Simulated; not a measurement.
```
WSeS monolayer, Janus: from the cell to its phonons
1.0
     3.20696    0.00000    0.00000
    -1.60348    2.77731    0.00000
     0.00000    0.00000   30.40000
W S Se
1 1 1
Direct
  0.33333 0.66667 0.32975
  0.66667 0.33333 0.38019
  0.66667 0.33333 0.27362
# method: DFT PBEsol, scalar-relativistic, plane waves, PAW
# program: unnamed code
# settings of one run: cutoff 420 eV, 12×12×1 k-mesh, 6×6×1 q-mesh, fixed occupations
# cost: 2 runs, 16 min in all on 8 threads of Arm Neoverse V1, shared host (the runs of this entry)
# notes: Values taken over the cell’s volume include its vacuum. The program’s warnings: phonon interpolation lacks quadrupole term. In a sheet or slab the interpolated bending branch near Γ is rough, since the rotational sum rule isn’t imposed. The program warns that the interpolation holds no quadrupole term, so branches close to Γ can be off in this crystal. Spin-orbit coupling is left out, which can matter for the heavy elements here. The starting cell was built on a prototype and not taken from a measurement. These are harmonic frequencies at zero temperature: anharmonic shifts, linewidths and thermal expansion are left out.
# space group (within 0.01 Å): P3m1
# area per atom: 2.97 Å²
# gap on the k-mesh: 1.83 eV
# highest optical mode at the zone centre (no LO-TO term): 419 cm⁻¹
# lowest optical zone-centre mode: 203 cm⁻¹
# largest Born charge (third of the trace): -0.685 e
# lowest mode on the q mesh (acoustic modes at Γ apart): 35.6 cm⁻¹
# highest frequency on the path or at a solved wavevector: 419 cm⁻¹
# zero-point energy per atom: 43.3 meV
# heat capacity at 300 K: 22.1 J/(mol atoms K)
# vibrational entropy at 300 K: 27.1 J/(mol atoms K)
# imaginary modes on the 6×6×1 q mesh: none
```

[Logs are printed without paths, hosts, clocks, repeated set-up lines and the standing remarks that a program may print on its own settings, such as how far it seeks lower states.]

[Hosts, paths, dates, database ids (printed as entryN), source tags and the programs' standing remarks are cut or masked in the printed files.]
